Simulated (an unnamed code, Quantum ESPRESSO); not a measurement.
# Mode couplings of HfCo (Pm-3m) in a second program

Wanted: phonons, linewidths and couplings of HfCo (Pm-3m) from a second program. The first relaxation steps of the session are not shown, so no cell shown is the starting entry, unless a step says so.

Calculated with the unnamed code and Quantum ESPRESSO 7.5; DFT PBEsol, scalar-relativistic, plane waves, PAW, in the first sound run; inputs show where later runs differ.

**1. The cell after earlier relaxation steps**

It takes space group Pm-3m (No. 221, cubic). The conventional cell has a = 3.112 Å, b = 3.112 Å, c = 3.112 Å, α = 90.00°, β = 90.00°, γ = 90.00°. Nearest to Hf lie 8 Co at 2.70 Å. Nearest to Co lie 8 Hf at 2.70 Å. Farther neighbours are not listed.

**2. Relaxing cell and atoms**

Lattice constant and positions set the bands and the force constants, so the cell is relaxed first. Earlier relaxation steps are not shown.

The input, input.yaml:

```yaml
crystal:
  lattice:
    - [3.1124102443, 0.0, 0.0]
    - [0.0, 3.1124102443, 0.0]
    - [0.0, 0.0, 3.1124102443]
  atoms:
    - { symbol: Hf, position: [0.5, 0.5, 0.5] }
    - { symbol: Co, position: [0.0, 0.0, 0.0] }
kpoints:
  mp_grid: { grid: [10, 10, 10] }
hamiltonian:
  xc: pbesol
scf:
  occupations: { method: gaussian, width: 0.1 }
output:
  forces: true
  stress: true
  eigenvalues: true
relax:
  adjacent_minimum: "off"
  f_tol: 0.005
  max_steps: 80
  cell: { stress_tol: 0.05 }
```

Command:

```sh
dft run input.yaml --threads 4 --pin off --max-ram 8192MiB --backend cpu --events-out ev --progress --plain --runs-dir out
```

Numbers of over 12 decimals in the logs are rounded to 6 here.

Log:

```text
[the first part of the log is left out]
  E_xc         = -457.452939
  E_vxc        = -473.027328  (∫ρ·V_xc dr)
  E_paw        = -8293.058227  (= ΣΔE_a)
  E_vpaw       = 925.096433  (= ΣTr[D̂ρ^β])
  E_aug_tail   = 0.000089  (compensation charges beyond the density's cutoff)
  E_ewald      = -7983.251064
  E_core_change = 1.439511  (= ΣΔE_core)
  E_smearing   = -0.013718  (= −TS)
  E_closure    = -0.000000  (closes the sum)
  Σ components = -20691.774743   (vs F -20691.774743, Δ=0.00e0)
--- Forces (eV/Å), atoms counted from 1 ---
  atom   1  Hf    -0.00000000     0.00000000     0.00000000
  atom   2  Co     0.00000000    -0.00000000    -0.00000000
  max |Σ_I F_I| component: 1.01e-29 eV/Å
--- Stress (GPa, compression-positive) ---
       -0.005893      -0.000000      -0.000000
       -0.000000      -0.005893       0.000000
       -0.000000       0.000000      -0.005893
  P = ⅓ Tr σ = -0.0059 GPa (-0.059 kbar)
--- Band table (eV; the first three rows and the last of 56) ---
  k-point 0: bands = ["-72.8694", "-40.1038", "-36.3028", "-36.3028", "-36.3028", "-8.5842", "-8.5842", "-8.5842", "9.9651", "9.9651", "9.9651", "9.9807", "9.9807", "9.9807", "9.9981", "13.2585", "17.6764", "17.6764", "20.2346", "20.2346", "20.2346", "22.8229", "22.8229", "27.2247", "27.2247", "27.2247"]
  k-point 1: bands = ["-72.8693", "-40.1015", "-36.3038", "-36.3027", "-36.3027", "-8.6403", "-8.5801", "-8.5801", "9.9626", "9.9668", "9.9668", "9.9749", "9.9821", "9.9821", "9.9965", "13.4827", "17.7787", "17.8032", "20.2254", "20.2254", "20.2679", "22.7012", "22.8670", "26.4123", "26.4123", "27.1787"]
  k-point 2: bands = ["-72.8691", "-40.0955", "-36.3063", "-36.3023", "-36.3023", "-8.7847", "-8.5694", "-8.5694", "9.9559", "9.9606", "9.9692", "9.9692", "9.9878", "9.9878", "9.9926", "14.1169", "18.0763", "18.1127", "20.2074", "20.2074", "20.3573", "22.3486", "22.8784", "25.1553", "25.1553", "27.0560"]
  k-point 55: bands = ["-72.8671", "-40.0231", "-36.3149", "-36.3149", "-36.3149", "-9.0031", "-9.0031", "-9.0031", "9.9557", "9.9596", "9.9596", "9.9596", "10.0016", "10.0016", "10.0016", "19.0357", "19.0357", "19.0357", "19.6039", "19.6039", "19.6039", "21.0393", "21.0393", "26.7167", "28.8358", "28.8358"]
--- Relaxed structure (3 steps of the walk, 3 accepted, 1 SCFs on fresh bases) ---
  F+E_penalty+E_count = -20691.77474302 eV   max|allowed force component| = 5.456e-30 eV/Å   (the final SCF, on the basis selected at the relaxed cell)
  cell:  # Å, volume = 30.0409 Å³
    - [3.108645, 0, 0]
    - [0, 3.108645, 0.0]
    - [0, 0, 3.108645]
  atoms:
    - { symbol: Hf, position: [0.5, 0.5, 0.5] }
    - { symbol: Co, position: [0, 0, 0] }
```

Wall time 2.8 s (4 threads of Arm Neoverse V2, shared host); peak memory 0.38 GiB; 9.2 s of CPU time.

Step by step:

| step | energy less that of the first step (eV) | largest force component (eV/Å) | pressure (GPa) | volume (Å³) |
| --- | --- | --- | --- | --- |
| 1 | 0.0000 | 0.0000 | -0.65 | 30.15 |
| 2 | -0.0002 | 0.0000 | 0.51 | 29.96 |
| 3 | -0.0003 | 0.0000 | 0.00 | 30.04 |
| 4 | -0.0002 | 0.0000 | -0.01 | 30.04 |

The log counts 1 steps on a newly chosen plane-wave basis, not all of them marked here; energy and pressure can jump at such steps.

| conventional cell, symmetrised | before | after | change |
| --- | --- | --- | --- |
| a (Å) | 3.112 | 3.109 | -0.1 % |
| b (Å) | 3.112 | 3.109 | -0.1 % |
| c (Å) | 3.112 | 3.109 | -0.1 % |
| volume (Å³/atom) | 15.08 | 15.02 | -0.4 % |

The relaxed structure:

```
Hf Co
1.0
     3.10865    0.00000    0.00000
     0.00000    3.10865    0.00000
     0.00000    0.00000    3.10865
Hf Co
1 1
Direct
  0.50000 0.50000 0.50000
  0.00000 0.00000 0.00000
```

Numbers from this step:

| Quantity | Value |
| --- | --- |
| pressure | -0.005893 GPa |
| volume per atom | 15.02 Å³ |
| metallic on mesh | yes |
| gap on the k-mesh | 0 eV |

The largest force is now zero by symmetry and the largest stress component 0.0059 GPa.

**3. Second program, ground state**

ph.x needs a tightly converged ground state on the same k mesh; the cell is that of the step before.

This step: DFT PBEsol, scalar-relativistic, plane waves, GBRV ultrasoft pseudopotentials (Quantum ESPRESSO 7.5).

The input, pw.in:

```
 &control
    calculation='scf',
    prefix='x',
    outdir='./tmp',
    pseudo_dir='./pseudo',
    tprnfor=.true.,
    tstress=.true.,
 /
 &system
    ibrav=1,
    celldm(1)=5.87448777,
    nat=2,
    ntyp=2,
    ecutwfc=52.0,
    ecutrho=416.0,
    occupations='smearing',
    smearing='mp',
    degauss=0.01469973,
    nbnd=24,
 /
 &electrons
    conv_thr=1.0d-11,
    mixing_beta=0.5,
 /
ATOMIC_SPECIES
 Hf    178.4900  Hf.upf
 Co     58.9332  Co.upf
ATOMIC_POSITIONS crystal
 Hf     0.500000000   0.500000000   0.500000000
 Co     0.000000000   0.000000000   0.000000000
K_POINTS automatic
 6 6 6 0 0 0
```

Command:

```sh
OMP_NUM_THREADS=1 mpirun -n 4 pw.x -nk 4 -in pw.in > pw.x.log
```

Log:

```text
Program PWSCF v.7.5

     This program is part of the open-source Quantum ESPRESSO suite
     for quantum simulation of materials; please cite
         "P. Giannozzi et al., J. Phys.:Condens. Matter 21 395502 (2009);
         "P. Giannozzi et al., J. Phys.:Condens. Matter 29 465901 (2017);
         "P. Giannozzi et al., J. Chem. Phys. 152 154105 (2020);
     in publications or presentations arising from this work. More details at

     G-vector sticks info
     --------------------
     sticks:   dense  smooth     PW     G-vecs:    dense   smooth      PW
     Sum        1137     577    177                28991    10251    1839

     Using Slab Decomposition

     bravais-lattice index     =            1
     lattice parameter (alat)  =       5.8745  a.u.
     unit-cell volume          =     202.7263 (a.u.)^3
     number of atoms/cell      =            2
     number of atomic types    =            2
     number of electrons       =        29.00
     number of Kohn-Sham states=           24
     kinetic-energy cutoff     =      52.0000  Ry
     charge density cutoff     =     416.0000  Ry
     scf convergence threshold =      1.0E-11
     mixing beta               =       0.5000
     number of iterations used =            8  plain     mixing
     Exchange-correlation= SLA  PW   PSX  PSC
                           (   1   4  10   8   0   0   0)

     celldm(1)=   5.874488  celldm(2)=   0.000000  celldm(3)=   0.000000
     celldm(4)=   0.000000  celldm(5)=   0.000000  celldm(6)=   0.000000

     crystal axes: (cart. coord. in units of alat)
               a(1) = (   1.000000   0.000000   0.000000 )
               a(2) = (   0.000000   1.000000   0.000000 )
               a(3) = (   0.000000   0.000000   1.000000 )

     reciprocal axes: (cart. coord. in units 2 pi/alat)
               b(1) = (  1.000000  0.000000  0.000000 )
               b(2) = (  0.000000  1.000000  0.000000 )
               b(3) = (  0.000000  0.000000  1.000000 )

     PseudoPot. # 1 for Hf read from file:
     ./pseudo/Hf.upf
     Pseudo is Ultrasoft + core correction, Zval = 12.0
     Using radial grid of  921 points,  8 beta functions with:
                l(1) =   0
                l(2) =   0
                l(3) =   0
                l(4) =   1
                l(5) =   1
                l(6) =   2
                l(7) =   2
                l(8) =   3
     Q(r) pseudized with  6 coefficients,  rinner =    1.200   1.200   1.200
                                                       1.200   1.200   1.200
                                                       1.200

     PseudoPot. # 2 for Co read from file:
     ./pseudo/Co.upf
     Pseudo is Ultrasoft + core correction, Zval = 17.0
     Using radial grid of  863 points,  6 beta functions with:
                l(1) =   0
                l(2) =   0
                l(3) =   1
                l(4) =   1
                l(5) =   2
                l(6) =   2
     Q(r) pseudized with  8 coefficients,  rinner =    1.200   1.200   1.200
                                                       1.200   1.200

     atomic species   valence    mass     pseudopotential
     Hf               12.00   178.49000     Hf( 1.00)
     Co               17.00    58.93320     Co( 1.00)

     48 Sym. Ops., with inversion, found

   Cartesian axes

     site n.     atom                  positions (alat units)
         1        Hf     tau(   1) = (   0.5000000   0.5000000   0.5000000  )
         2        Co     tau(   2) = (   0.0000000   0.0000000   0.0000000  )

     number of k points=    20  Methfessel-Paxton smearing, width (Ry)=  0.0147
                       cart. coord. in units 2pi/alat
        k(    1) = (   0.0000000   0.0000000   0.0000000), wk =   0.0092593
        k(    2) = (   0.0000000   0.0000000   0.1666667), wk =   0.0555556
        k(    3) = (   0.0000000   0.0000000   0.3333333), wk =   0.0555556
        k(    4) = (   0.0000000   0.0000000  -0.5000000), wk =   0.0277778
        k(    5) = (   0.0000000   0.1666667   0.1666667), wk =   0.1111111
        k(    6) = (   0.0000000   0.1666667   0.3333333), wk =   0.2222222
        k(    7) = (   0.0000000   0.1666667  -0.5000000), wk =   0.1111111
        k(    8) = (   0.0000000   0.3333333   0.3333333), wk =   0.1111111
        k(    9) = (   0.0000000   0.3333333  -0.5000000), wk =   0.1111111
        k(   10) = (   0.0000000  -0.5000000  -0.5000000), wk =   0.0277778
        k(   11) = (   0.1666667   0.1666667   0.1666667), wk =   0.0740741
        k(   12) = (   0.1666667   0.1666667   0.3333333), wk =   0.2222222
        k(   13) = (   0.1666667   0.1666667  -0.5000000), wk =   0.1111111
        k(   14) = (   0.1666667   0.3333333   0.3333333), wk =   0.2222222
        k(   15) = (   0.1666667   0.3333333  -0.5000000), wk =   0.2222222
        k(   16) = (   0.1666667  -0.5000000  -0.5000000), wk =   0.0555556
        k(   17) = (   0.3333333   0.3333333   0.3333333), wk =   0.0740741
        k(   18) = (   0.3333333   0.3333333  -0.5000000), wk =   0.1111111
        k(   19) = (   0.3333333  -0.5000000  -0.5000000), wk =   0.0555556
        k(   20) = (  -0.5000000  -0.5000000  -0.5000000), wk =   0.0092593

     Dense  grid:    28991 G-vectors     FFT dimensions: (  40,  40,  40)

     Smooth grid:    10251 G-vectors     FFT dimensions: (  27,  27,  27)

     Check: negative core charge=   -0.000009

     Initial potential from superposition of free atoms

     starting charge      26.0000, renormalised to      29.0000

     negative rho (up, down):  1.182E-01 0.000E+00
     Starting wfcs are   26 randomized atomic wfcs

     Self-consistent Calculation

     iteration #  1     ecut=    52.00 Ry     beta= 0.50
     Davidson diagonalization with overlap
     ethr =  1.00E-02,  avg # of iterations =  4.6

     negative rho (up, down):  1.069E-01 0.000E+00

     total energy              =    -435.43412142 Ry
     estimated scf accuracy    <      44.04140116 Ry

     iteration #  2     ecut=    52.00 Ry     beta= 0.50
     Davidson diagonalization with overlap
     ethr =  1.00E-02,  avg # of iterations =  3.0

     negative rho (up, down):  1.040E-01 0.000E+00

     total energy              =    -456.31238592 Ry
     estimated scf accuracy    <      47.36403914 Ry

     iteration #  3     ecut=    52.00 Ry     beta= 0.50
     Davidson diagonalization with overlap
     ethr =  1.00E-02,  avg # of iterations =  2.3

     negative rho (up, down):  1.056E-01 0.000E+00

     total energy              =    -456.57326466 Ry
     estimated scf accuracy    <       9.94099243 Ry

[...]
total energy              =    -456.86636579 Ry
     estimated scf accuracy    <       0.00041496 Ry

     iteration # 14     ecut=    52.00 Ry     beta= 0.50
     Davidson diagonalization with overlap
     ethr =  1.43E-06,  avg # of iterations =  2.0

     negative rho (up, down):  1.123E-01 0.000E+00

     total energy              =    -456.86643628 Ry
     estimated scf accuracy    <       0.00003244 Ry

     iteration # 15     ecut=    52.00 Ry     beta= 0.50
     Davidson diagonalization with overlap
     ethr =  1.12E-07,  avg # of iterations =  1.0

     negative rho (up, down):  1.122E-01 0.000E+00

     total energy              =    -456.86642820 Ry
     estimated scf accuracy    <       0.00002056 Ry

     iteration # 16     ecut=    52.00 Ry     beta= 0.50
     Davidson diagonalization with overlap
     ethr =  7.09E-08,  avg # of iterations =  1.9

     negative rho (up, down):  1.122E-01 0.000E+00

     total energy              =    -456.86643091 Ry
     estimated scf accuracy    <       0.00000018 Ry

     iteration # 17     ecut=    52.00 Ry     beta= 0.50
     Davidson diagonalization with overlap
     ethr =  6.04E-10,  avg # of iterations =  2.0

     negative rho (up, down):  1.122E-01 0.000E+00

     total energy              =    -456.86643095 Ry
     estimated scf accuracy    <       0.00000002 Ry

     iteration # 18     ecut=    52.00 Ry     beta= 0.50
     Davidson diagonalization with overlap
     ethr =  8.37E-11,  avg # of iterations =  1.4

     negative rho (up, down):  1.122E-01 0.000E+00

     total energy              =    -456.86643094 Ry
     estimated scf accuracy    <       0.00000004 Ry

     iteration # 19     ecut=    52.00 Ry     beta= 0.50
     Davidson diagonalization with overlap
     ethr =  8.37E-11,  avg # of iterations =  1.6

     negative rho (up, down):  1.122E-01 0.000E+00

     total energy              =    -456.86643094 Ry
     estimated scf accuracy    <       0.00000002 Ry

     iteration # 20     ecut=    52.00 Ry     beta= 0.50
     Davidson diagonalization with overlap
     ethr =  6.30E-11,  avg # of iterations =  1.7

     negative rho (up, down):  1.122E-01 0.000E+00

     total energy              =    -456.86643094 Ry
     estimated scf accuracy    <          1.7E-09 Ry

     iteration # 21     ecut=    52.00 Ry     beta= 0.50
     Davidson diagonalization with overlap
     ethr =  5.98E-12,  avg # of iterations =  2.0

     negative rho (up, down):  1.122E-01 0.000E+00

     total energy              =    -456.86643094 Ry
     estimated scf accuracy    <          5.1E-10 Ry

     iteration # 22     ecut=    52.00 Ry     beta= 0.50
     Davidson diagonalization with overlap
     ethr =  1.76E-12,  avg # of iterations =  2.0

     negative rho (up, down):  1.122E-01 0.000E+00

     total energy              =    -456.86643094 Ry
     estimated scf accuracy    <          1.1E-11 Ry

     iteration # 23     ecut=    52.00 Ry     beta= 0.50
     Davidson diagonalization with overlap
     ethr =  1.00E-13,  avg # of iterations =  1.9

     negative rho (up, down):  1.122E-01 0.000E+00

     End of self-consistent calculation

          k = 0.0000 0.0000 0.0000 (  1309 PWs)   bands (ev):

   -76.7854 -44.0188 -40.2217 -40.2217 -40.2217 -12.4995 -12.4995 -12.4995
     9.3510  13.7824  13.7824  16.3379  16.3379  16.3379  18.9310  18.9310
    23.3190  23.3190  23.3190  25.9269  25.9269  25.9269  34.2213  35.3431

          k = 0.0000 0.0000 0.1667 (  1289 PWs)   bands (ev):

   -76.7852 -44.0129 -40.2242 -40.2214 -40.2214 -12.6453 -12.4889 -12.4889
     9.9574  14.0589  14.1062  16.3134  16.3134  16.4226  18.5933  19.0055
    21.6498  21.6498  23.1960  24.4969  28.0161  28.0161  32.3348  34.6022

          k = 0.0000 0.0000 0.3333 (  1310 PWs)   bands (ev):

   -76.7848 -44.0010 -40.2292 -40.2207 -40.2207 -12.9262 -12.4676 -12.4676
    11.5080  14.5309  14.8100  16.2965  16.2965  16.6015  17.7012  18.4212
    19.9064  19.9064  22.9390  23.8842  30.4638  31.0151  31.0151  33.8915

          k = 0.0000 0.0000-0.5000 (  1278 PWs)   bands (ev):

   -76.7846 -43.9950 -40.2316 -40.2203 -40.2203 -13.0616 -12.4569 -12.4569
    12.9399  14.1050  15.4860  16.3125  16.3125  16.6967  16.9459  17.7118
    19.2421  19.2421  22.8043  24.8738  29.8553  32.1833  33.1408  33.1408

          k = 0.0000 0.1667 0.1667 (  1295 PWs)   bands (ev):

   -76.7850 -44.0066 -40.2252 -40.2232 -40.2210 -12.6414 -12.6218 -12.4777
    10.5277  14.2647  14.4393  16.1034  16.2388  16.5587  18.6493  18.9798
    20.1759  21.1201  22.8897  25.4844  27.0506  29.3523  32.3367  34.3837

          k = 0.0000 0.1667 0.3333 (  1279 PWs)   bands (ev):

   -76.7846 -43.9939 -40.2300 -40.2240 -40.2203 -12.9071 -12.6038 -12.4551
[...]
k = 0.0000 0.1667-0.5000 (  1278 PWs)   bands (ev):

[...]
k = 0.0000 0.3333 0.3333 (  1276 PWs)   bands (ev):

[...]
k = 0.0000 0.3333-0.5000 (  1290 PWs)   bands (ev):

[...]
k = 0.0000-0.5000-0.5000 (  1260 PWs)   bands (ev):

[...]
k = 0.1667 0.1667 0.1667 (  1298 PWs)   bands (ev):

[...]
k = 0.1667 0.1667 0.3333 (  1275 PWs)   bands (ev):

[...]
k = 0.1667 0.1667-0.5000 (  1280 PWs)   bands (ev):

[...]
k = 0.1667 0.3333 0.3333 (  1279 PWs)   bands (ev):

[...]
k = 0.1667 0.3333-0.5000 (  1288 PWs)   bands (ev):

[...]
k = 0.1667-0.5000-0.5000 (  1284 PWs)   bands (ev):

[...]
k = 0.3333 0.3333 0.3333 (  1277 PWs)   bands (ev):

[...]
k = 0.3333 0.3333-0.5000 (  1282 PWs)   bands (ev):

[...]
14.2748  15.0268  15.1068  15.6542  15.9214  15.9466  17.3175  17.7639
    21.5369  22.3427  24.3436  25.4389  25.7236  30.1964  30.4353  31.8080

          k = 0.3333-0.5000-0.5000 (  1304 PWs)   bands (ev):

   -76.7831 -43.9450 -40.2342 -40.2342 -40.2300 -12.9327 -12.9327 -12.7944
    14.3251  15.1790  15.1790  15.2746  16.2185  16.2185  17.1632  17.4120
    22.0262  24.0522  24.8660  25.2869  25.2869  27.2628  32.4837  32.5566

          k =-0.5000-0.5000-0.5000 (  1328 PWs)   bands (ev):

   -76.7829 -43.9384 -40.2337 -40.2337 -40.2337 -12.9192 -12.9192 -12.9192
    15.1310  15.1310  15.1310  15.7043  15.7043  15.7043  17.1707  17.1707
    22.7665  24.9245  24.9245  26.1643  26.1643  26.1643  29.3441  32.4211

     the Fermi energy is    17.6908 ev

!    total energy              =    -456.86643094 Ry
     estimated scf accuracy    <          3.3E-13 Ry
     smearing contrib. (-TS)   =       0.00053078 Ry
     internal energy E=F+TS    =    -456.86696172 Ry

     The total energy is F=E-TS. E is the sum of the following terms:
     one-electron contribution =    -201.16962624 Ry
     hartree contribution      =     116.83715206 Ry
     xc contribution           =    -107.70464275 Ry
     ewald contribution        =    -264.82984480 Ry

     convergence has been achieved in  23 iterations

     negative rho (up, down):  1.122E-01 0.000E+00

     Forces acting on atoms (cartesian axes, Ry/au):

     atom    1 type  1   force =     0.00000000    0.00000000    0.00000000
     atom    2 type  2   force =     0.00000000    0.00000000    0.00000000

     Total force =     0.000000     Total SCF correction =     0.000000

     Computing stress (Cartesian axis) and pressure

     negative rho (up, down):  1.122E-01 0.000E+00
          total   stress  (Ry/bohr**3)                   (kbar)     P=        2.34
   0.00001592   0.00000000   0.00000000            2.34        0.00        0.00
   0.00000000   0.00001592   0.00000000            0.00        2.34        0.00
   0.00000000   0.00000000   0.00001592            0.00        0.00        2.34

     Writing all to output data dir ./tmp/x.save/ :
     XML data file, charge density, pseudopotentials, collected wavefunctions

   JOB DONE.
```

This step gave:

```
pressure : 0.2340 GPa
```

With these potentials, mesh and smearing the cell is at 0.23 GPa.

(Continued in part 2 of 7.)

[Logs are printed without paths, hosts, clocks, repeated set-up lines and the standing remarks that a program may print on its own settings, such as how far it seeks lower states.]

[Hosts, paths, dates, database ids (printed as entryN), source tags and the programs' standing remarks are cut or masked in the printed files.]
